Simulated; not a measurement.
# Band gap of SnS2/SnS2/SnS2 (1T multilayer) from density functionals to GW

Wanted: a ladder of band gaps for SnS2/SnS2/SnS2 (1T multilayer), from density functionals to G0W0.

Calculated with an electronic-structure code; density functionals, hybrids and G0W0, plane waves, PAW.

## Step 1: The structure

The cell holds 9 atoms: 3 Sn and 6 S. Cell: a = 3.669 Å, b = 3.669 Å, c = 52.400 Å, α = 90.0°, β = 90.0°, γ = 120.0°. Regions: layer 1 (SnS2), 3 atoms (1 Sn and 2 S); layer 2 (SnS2), 3 atoms (1 Sn and 2 S); layer 3 (SnS2), 3 atoms (1 Sn and 2 S). Vacuum lies along c.

The structure was relaxed with PBE-D3(BJ). At the settings of the band run the largest force is still 0.09 eV/Å. The runs that relaxed it are not among those shown. The Coulomb interaction is cut off across the vacuum.

The logs state that the PAW files were generated under PBE.

## Step 2: PBE on the 6×6×1 mesh

Levels along a band path and on the mesh show where this functional puts the band edges.

This step: DFT, PBE, plane waves, PAW; PAW set soft_1.

Contents of input.yaml:

```yaml
crystal:
  lattice:
    - [3.6694290273, 0.0, 0.0]
    - [-1.8347145136, 3.177818755, 0.0]
    - [0.0, 0.0, 52.4]
  atoms:
    - { symbol: Sn, position: [0.0, 0.0, 0.3889568401] }
    - { symbol: S, position: [0.3333333333, 0.6666666667, 0.4171788905] }
    - { symbol: S, position: [0.6666666667, 0.3333333333, 0.3606875406] }
    - { symbol: Sn, position: [0.0, 0.0, 0.5] }
    - { symbol: S, position: [0.3333333333, 0.6666666667, 0.5282058993] }
    - { symbol: S, position: [0.6666666667, 0.3333333333, 0.4717941007] }
    - { symbol: Sn, position: [0.0, 0.0, 0.6110431599] }
    - { symbol: S, position: [0.3333333333, 0.6666666667, 0.6393124594] }
    - { symbol: S, position: [0.6666666667, 0.3333333333, 0.5828211095] }
  periodic: [true, true, false]
kpoints:
  mp_grid: { grid: [6, 6, 1] }
  band_path:
    path:
      - [0, 0, 0]
      - [0.5, 0, 0]
      - [0.3333333333333, 0.3333333333333, 0]
      - [0, 0, 0]
    npoints: 10
hamiltonian:
  xc: pbe
  pseudopotentials: { kind: paw, paw: { folder: soft_1 } }
scf:
  occupations: { method: fermi_dirac, width: 0.02 }
  n_extra_bands: 7
output:
  eigenvalues: true
  forces: true
  stress: true
  write_density: true
  write_potential: true
  elf: true
  volumetric_format: npy
```

Run with:

```console
$ dft run input.yaml --threads 3 --pin off --max-ram 92160MiB --backend cuda --events-out ev --progress --plain --runs-dir out --devices 1 --max-vram 13GiB
```

Numbers of over 12 decimals in the logs are rounded to 6 here.

What it wrote:

```text
scf.n_extra_bands = 7 over 39 filled bands (N_el = 78.0): the run solves 46 bands
GPUs: using 1 of 1 available (devices: 1).
Engine: dft, x86_64-unknown-linux-gnu
Pseudopotentials: kind: paw
Pseudopotential: Sn, paw, valence charge 14, recommended cutoff 420 eV (normal), soft_1/Sn.paw
Pseudopotential: S, paw, valence charge 6, recommended cutoff 420 eV (normal), soft_1/S.paw
Functional definition: PBE
  parameter kappa = 0.804
  parameter beta = 0.066725
  exchange = pbe_x(kappa = kappa, mu = beta*pi^2/3)
  correlation = pbe_c(beta = beta)
device memory: the entry about to start is reckoned to put 6.0 GiB on a device that reports 58.0 GiB free (of which the cap on the GPU budget leaves the run 13.0 GiB)
GPU FFT provider: cuFFT
GPU libraries: cuBLAS 13.8.2, cuFFT 12.4.0, cuSOLVER 12.3.4
Crystal: 9 atoms, lattice volume = 611.025 Å³
Basis set: ecut = 420 eV, 11923 PW (Γ), exchange–correlation on 50×50×720 points (8 copies of the dense FFT grid, shifted against one another)
Bands: 46, of which v1, the nominal top of the filled ones, is band 39 counted from 1 (38 counted from 0)
Symmetry: 12 space group operations
Space group: P-3m1 (ITA 164), of the structure as read, at distance tolerance 8.5e-5 Å
k-points: 7 of 36
Non-local potential: Sn, projectors of the file, l = 0: 2, l = 1: 2, l = 2: 2, l = 3: 1
Non-local potential: S, projectors of the file, l = 0: 2, l = 1: 2, l = 2: 1
PAW form: soft (Blöchl's): semilocal exchange-correlation on the pseudo side does not see the compensation charge
PAW one-centre angular grid: Sn, 590 points (default); XC on 64 Gauss nodes
PAW one-centre angular grid: S, 110 points (default); XC on 64 Gauss nodes
Initial density: superposition of atomic densities (neutral atoms: chi_scale 0, normalization atom)
Initial wavefunctions: pseudopotential atomic-orbital guess
GPU buffer pool allocated for 225000 grid points (all kernels)
GPU transforms: local potential and band sums: pruned to the plane-wave sphere, on 25×25×360
Functional: x = pbe(κ = 0.804, μ = 0.219515), c = pbe(β = 0.066725)
SCF iter   1: F=—  HF=-23490.060397 eV  |F-HF|=—  |Δ(HF+E_count)|=         —  Δρ=2.35e-2  dr2=5.34e0  ethr=3.10e-3  ⟨swp⟩=18.6  Hψ=2412  notcnv=0
preconditioner: auto → Resta (q_TF=auto, 1.936 Å⁻¹)  ε∞=1.8  [insulator: Δε(μ)=1.996 eV  Ē_g=14.661 eV  σ=0.020 eV  W_gap=1.00  n_scr=32 (ndim 8)  ℏωp=13.3 eV  f_vac=0.652  D(μ)=0.00/eV (n_scr^D=0)  ε∞_Penn≈1.8  vacuum switching on, ρ_ref=1.6e-2 e/Å³]
SCF iter   2: F=—  HF=-23488.579874 eV  |F-HF|=—  |Δ(HF+E_count)|=    1.48e0  Δρ=9.72e-3  dr2=4.70e-1  ethr=3.10e-3  ⟨swp⟩=4.9  Hψ=849  notcnv=0  defer=10
SCF iter   3: F=—  HF=-23488.522301 eV  |F-HF|=—  |Δ(HF+E_count)|=   5.76e-2  Δρ=4.67e-3  dr2=8.71e-2  ethr=6.03e-4  ⟨swp⟩=4.0  Hψ=649  notcnv=0  defer=10
SCF iter   4: F=—  HF=-23488.525519 eV  |F-HF|=—  |Δ(HF+E_count)|=   3.22e-3  Δρ=1.05e-3  dr2=1.76e-2  ethr=1.12e-4  ⟨swp⟩=4.3  Hψ=704  notcnv=0  defer=10
SCF iter   5: F=—  HF=-23488.530685 eV  |F-HF|=—  |Δ(HF+E_count)|=   5.17e-3  Δρ=9.32e-4  dr2=5.15e-2  ethr=2.26e-5  ⟨swp⟩=5.6  Hψ=723  notcnv=0  defer=10  recentre
SCF iter   6: F=—  HF=-23488.525026 eV  |F-HF|=—  |Δ(HF+E_count)|=   5.66e-3  Δρ=3.47e-4  dr2=1.74e-3  ethr=2.26e-5  ⟨swp⟩=4.3  Hψ=532  notcnv=0  defer=10
SCF iter   7: F=—  HF=-23488.525130 eV  |F-HF|=—  |Δ(HF+E_count)|=   1.04e-4  Δρ=7.69e-5  dr2=1.12e-4  ethr=2.23e-6  ⟨swp⟩=2.7  Hψ=549  notcnv=0  defer=10
SCF iter   8: F=—  HF=-23488.525144 eV  |F-HF|=—  |Δ(HF+E_count)|=   1.43e-5  Δρ=2.76e-5  dr2=9.32e-6  ethr=1.44e-7  ⟨swp⟩=3.1  Hψ=602  notcnv=0  defer=10
SCF iter   9: F=—  HF=-23488.525424 eV  |F-HF|=—  |Δ(HF+E_count)|=   2.80e-4  Δρ=1.67e-5  dr2=3.87e-6  ethr=1.19e-8  ⟨swp⟩=3.1  Hψ=732  notcnv=0  defer=10
SCF iter  10: F=—  HF=-23488.525424 eV  |F-HF|=—  |Δ(HF+E_count)|=   7.90e-7  Δρ=7.48e-6  dr2=7.51e-7  ethr=4.96e-9  ⟨swp⟩=2.9  Hψ=660  notcnv=0  defer=10
SCF iter  11: F=-23488.525423 eV  HF=-23488.525423 eV  |F-HF|=2.10e-8  |Δ(HF+E_count)|=   1.81e-7  Δρ=1.26e-6  dr2=2.87e-8  ethr=1.28e-10  ⟨swp⟩=30.4  Hψ=4494  notcnv=0
SCF 1 converged in 11 iterations: F = -23488.525423 eV  dr2 = 2.87e-8
[...]
device memory: the entry about to start is reckoned to put 4.3 GiB on a device that reports 53.1 GiB free (of which the cap on the GPU budget leaves the run 13.0 GiB)
NSCF: frozen V_eff on 31 k-points
SCF converged after 11 iterations
Free energy (F): -23488.525423 eV
Harris-Foulkes:  -23488.525423 eV  (|F-HF|=2.10e-8)
Internal energy: -23488.525423 eV  (E = F + TS)
E sigma→0 (E₀):  -23488.525423 eV
Fermi energy:    -5.956507 eV
--- Per-component energies (eV) ---
  E_band       = -1378.419250
  E_kinetic    = 1137.011020
  E_local      = -357609.853264  (includes V_loc(G=0)·N_el)
  E_nonlocal   = 643.194002
  E_hartree    = 178111.472643
  E_xc         = -907.040147
  E_vxc        = -732.332127  (∫ρ·V_xc dr)
  E_paw        = -16767.319339  (= ΣΔE_a)
  E_vpaw       = -1039.424370  (= ΣTr[D̂ρ^β])
  E_aug_tail   = 0.000883  (compensation charges beyond the density's cutoff)
  E_ewald      = 171904.008777
  E_smearing   = -0.000000  (= −TS)
  E_closure    = -0.000000  (closes the sum)
  Σ components = -23488.525423   (vs F -23488.525423, Δ=0.00e0)
--- Forces (eV/Å), atoms counted from 1 ---
  atom   1  Sn    -0.00000000     0.00000000    -0.06783327
  atom   2  S      0.00000000     0.00000000    -0.02249857
  atom   3  S      0.00000000    -0.00000000    -0.08759098
  atom   4  Sn     0.00000000     0.00000000     0.00000000
  atom   5  S     -0.00000000     0.00000000    -0.00857040
  atom   6  S      0.00000000    -0.00000000     0.00857040
  atom   7  Sn     0.00000000    -0.00000000     0.06783327
  atom   8  S     -0.00000000     0.00000000     0.08759098
  atom   9  S      0.00000000    -0.00000000     0.02249857
  max |Σ_I F_I| component: 3.12e-17 eV/Å
--- 2D stress c σ (N/m, compression-positive) ---
        3.847761      -0.000000       0.000000
       -0.000000       3.847761       0.000000
        0.000000       0.000000       0.000000
  P = ½ c Tr σ = 3.8478 N/m
--- Band table (eV; the first three rows and the last of 7) ---
  k-point 0: bands = [... 35 lower, -6.8876, -6.8736, -6.8487, -6.8487, -4.6453, -4.1976, -3.7552, -2.9804, ... 3 higher]
  k-point 1: bands = [... 35 lower, -6.9062, -6.8004, -6.7552, -6.7288, -3.9842, -3.8454, -3.7107, -2.1711, ... 3 higher]
  k-point 2: bands = [... 35 lower, -7.1021, -6.9813, -6.9558, -6.8424, -4.8884, -4.6570, -4.4921, -1.9340, ... 3 higher]
  k-point 6: bands = [... 35 lower, -7.4329, -7.4329, -7.0432, -7.0432, -4.5342, -4.1429, -3.7568, -1.1105, ... 3 higher]
```

Elapsed: 10 s, on 1 × NVIDIA H100 80GB HBM3 (shared by 6 runs) with 3 threads of AMD EPYC 7R13 (Zen 3), shared host; peak memory 1.1 GiB.

This step gave:

| Property | Result |
| --- | --- |
| filled bands | 39 |
| gap | 1.472 eV |
| valence top at | k = (0.100, 0.100, 0.000) |
| conduction bottom at | k = (0.450, 0.000, 0.000) |
| least direct gap | 1.717 eV |
| cell height | 52.4 Å |
| thickness between outer atoms | 14.60 Å |
| ionisation potential (top face) | 6.674 eV |
| electron affinity (top face) | 5.202 eV |

Over mesh and path the gap is 1.472 eV, from k = (0.100, 0.100, 0.000) to k = (0.450, 0.000, 0.000). The least direct gap found is 1.717 eV, at k = (0.450, 0.000, 0.000). On the 6×6×1 mesh alone the same run gives 1.527 eV, so that mesh misses an edge of PBE: 1.527 − 1.472 = +0.055 eV.

## Step 3: PBE+SOC on the 6×6×1 mesh

This run has two-component orbitals with spin-orbit coupling.

This step: DFT, PBE with spin-orbit coupling, plane waves, PAW; PAW set soft_1.

input.yaml, the sections that differ from step 2:

```yaml
kpoints:
  mp_grid: { grid: [6, 6, 1] }
  band_path:
    path:
      - [0.0, 0.0, 0.0]
      - [0.5, 0.0, 0.0]
      - [0.3333333333, 0.3333333333, 0.0]
      - [0.1, 0.1, 0.0]
      - [0.45, 0.0, 0.0]
    npoints: 1
hamiltonian:
  xc: pbe
  pseudopotentials: { kind: paw_fr, paw: { folder: soft_1 } }
scf:
  occupations: { method: fixed }
  n_extra_bands: 14
magnetization:
  noncollinear: true
  spin_orbit: true
# crystal, output: as in step 2
```

What it wrote:

```text
[...]
GPUs: using 1 of 1 available (devices: 1).
[...]
non-collinear run that drives no moment, with spin-orbit: no starting moment large enough to seed its density (crystal.atoms[].spin), no starting occupations that ask for one, no magnetisation constraint and no magnetic field, so the semilocal B_xc is pinned to zero
[...]
GPU FFT provider: cuFFT
GPU libraries: cuBLAS 13.8.2, cuFFT 12.4.0, cuSOLVER 12.3.4
Crystal: 9 atoms, lattice volume = 611.025 Å³
Basis set: ecut = 420 eV, 11923 PW (Γ), exchange–correlation on 50×50×720 points (8 copies of the dense FFT grid, shifted against one another)
Bands: 92, of which v1, the nominal top of the filled ones, is band 78 counted from 1 (77 counted from 0)
Symmetry: 12 space group operations + 12 with time reversal
[...]
k-points: 7 of 36
[...]
atom   5  S      0.00000000     0.00000000    -0.01207287
  atom   6  S      0.00000000    -0.00000000     0.01207287
  atom   7  Sn     0.00000000     0.00000000     0.06772180
  atom   8  S     -0.00000000     0.00000000     0.08396418
  atom   9  S      0.00000000    -0.00000000     0.02600401
  max |Σ_I F_I| component: 1.84e-17 eV/Å
--- 2D stress c σ (N/m, compression-positive) ---
        3.789303       0.000000       0.000000
       -0.000000       3.789303       0.000000
        0.000000       0.000000       0.000000
  P = ½ c Tr σ = 3.7893 N/m
--- Band table (eV; the first three rows and the last of 7) ---
  k-point 0: bands = [... 74 lower, -6.8607, -6.8607, -6.8235, -6.8235, -4.6396, -4.6396, -4.1923, -4.1923, ... 10 higher]
  k-point 1: bands = [... 74 lower, -6.7640, -6.7640, -6.7128, -6.7128, -3.9824, -3.9824, -3.8427, -3.8427, ... 10 higher]
  k-point 2: bands = [... 74 lower, -6.9493, -6.9493, -6.8376, -6.8376, -4.8839, -4.8839, -4.6532, -4.6532, ... 10 higher]
  k-point 6: bands = [... 74 lower, -7.0489, -7.0489, -7.0348, -7.0348, -4.5297, -4.5297, -4.1384, -4.1384, ... 10 higher]
[key lines of the parts left out:]
SCF converged after 12 iterations
Magnetization: |M| = 0.0000 μB,  M = (+0.0000, +0.0000, +0.0000) μB
Free energy (F): -23494.966040 eV
Fermi energy:    -6.712822 eV
```

Elapsed: 9.7 s, on 1 × NVIDIA H100 80GB HBM3 (shared by 6 runs) with 3 threads; peak memory 1.5 GiB; 13 s of CPU time.

Numbers from this step:

```
gap                             : 1.474 eV
valence top at                  : k = (0.100, 0.100, 0.000)
conduction bottom at            : k = (0.450, 0.000, 0.000)
least direct gap                : 1.720 eV
cell height                     : 52.4 Å
thickness between outer atoms   : 14.60 Å
ionisation potential (top face) : 6.670 eV
electron affinity (top face)    : 5.196 eV
```

Over mesh and listed points the gap is 1.474 eV, from k = (0.100, 0.100, 0.000) to k = (0.450, 0.000, 0.000). The least direct gap found is 1.720 eV, at k = (0.450, 0.000, 0.000). On the 6×6×1 mesh alone the same run gives 1.517 eV, so that mesh misses an edge of PBE+SOC: 1.517 − 1.474 = +0.043 eV. PBE+SOC against PBE: 1.474 − 1.472 = +0.002 eV, with the same mesh, set of files (read in its fully relativistic form for the spin-orbit run) and cutoff, and both edges at the same k points. The spin-orbit run sees mesh and listed points alone, so its gap is an upper bound: the coupling can move an edge off these points, and the change over the zone, its sign included where it is small, is not known.

## Step 4: HSE06 on the 6×6×1 mesh

HSE06 mixes in a quarter of exact exchange at short range.

This step: DFT, HSE06, plane waves, PAW; PAW set soft_1.

Edit input.yaml of step 3 so:

```diff
@@ -27,17 +27,8 @@
 hamiltonian:
-  xc: pbe
-  pseudopotentials: { kind: paw_fr, paw: { folder: soft_1 } }
+  xc: hse06
+  pseudopotentials: { kind: paw, paw: { folder: soft_1 } }
 scf:
   occupations: { method: fixed }
-  n_extra_bands: 14
-magnetization:
-  noncollinear: true
-  spin_orbit: true
+  n_extra_bands: 7
 output:
   eigenvalues: true
-  forces: true
-  stress: true
-  write_density: true
-  write_potential: true
-  elf: true
-  volumetric_format: npy
```

What it wrote:

```text
[...]
GPUs: using 1 of 1 available (devices: 1).
[...]
davidson cushion auto → on  (no smearing: the cushion is to keep the highest requested band from converging to the state above it; pin scf.eigensolver.cushion to override)
[...]
GPU FFT provider: cuFFT
GPU libraries: cuBLAS 13.8.2, cuFFT 12.4.0, cuSOLVER 12.3.4
Crystal: 9 atoms, lattice volume = 611.025 Å³
Basis set: ecut = 420 eV, 11923 PW (Γ)
[...]
k-point 0: bands = [... 35 lower, -7.5195, -7.5195, -7.4763, -7.4763, -4.3698, -3.9204, -3.4461, -2.6874, ... 3 higher]
  k-point 1: bands = [... 35 lower, -7.5369, -7.4365, -7.4245, -7.3458, -3.6845, -3.5318, -3.3837, -1.8202, ... 3 higher]
  k-point 2: bands = [... 35 lower, -7.7530, -7.6772, -7.5966, -7.4726, -4.6684, -4.4255, -4.2480, -1.5631, ... 3 higher]
  k-point 6: bands = [... 35 lower, -8.1567, -8.1567, -7.7338, -7.7338, -4.2780, -3.8424, -3.4062, -0.6883, ... 3 higher]
  the weakly bound empty levels are not read free of the cell's end (exact_exchange)
[key lines of the parts left out:]
Free energy (F): -23504.158466 eV
Fermi energy:    -7.345830 eV
```

The job ended after 50 s (1 × NVIDIA H100 80GB HBM3 (shared by 6 runs) with 3 threads; peak memory 1.7 GiB; 90 s of CPU time).

Numbers from this step:

```yaml
gap: 2.327 eV
valence_top_at: k = (0.100, 0.100, 0.000)
conduction_bottom_at: k = (0.450, 0.000, 0.000)
least_direct_gap: 2.549 eV
ionisation_potential_top_face: 7.337 eV
electron_affinity_top_face: 5.010 eV
exact_exchange_fraction: 0.25
```

Over mesh and listed points the gap is 2.327 eV, from k = (0.100, 0.100, 0.000) to k = (0.450, 0.000, 0.000). The least direct gap found is 2.549 eV, at k = (0.450, 0.000, 0.000). On the 6×6×1 mesh alone the same run gives 2.339 eV, so that mesh misses an edge of HSE06: 2.339 − 2.327 = +0.012 eV. HSE06 against PBE: 2.327 − 1.472 = +0.855 eV, with the same mesh, files and cutoff, and both edges at the same k points.

(Part 1 of 2 ends here.)

[Paths, hosts, dates, memory and timing lines, banners, echoed tables and standing remarks are left out of the program output.]

[Logs are printed without paths, hosts, clocks, repeated set-up lines and the standing remarks that a program may print on its own settings, such as how far it seeks lower states.]

[Runs of the session that timed out or met a known fault of the program may be left out.]

[Cells called generated may have been cut or substituted from an entry of the Crystallography Open Database or the Materials Project.]

[Hosts, paths, dates, database ids (printed as entryN), source tags and the programs' standing remarks are cut or masked in the printed files.]
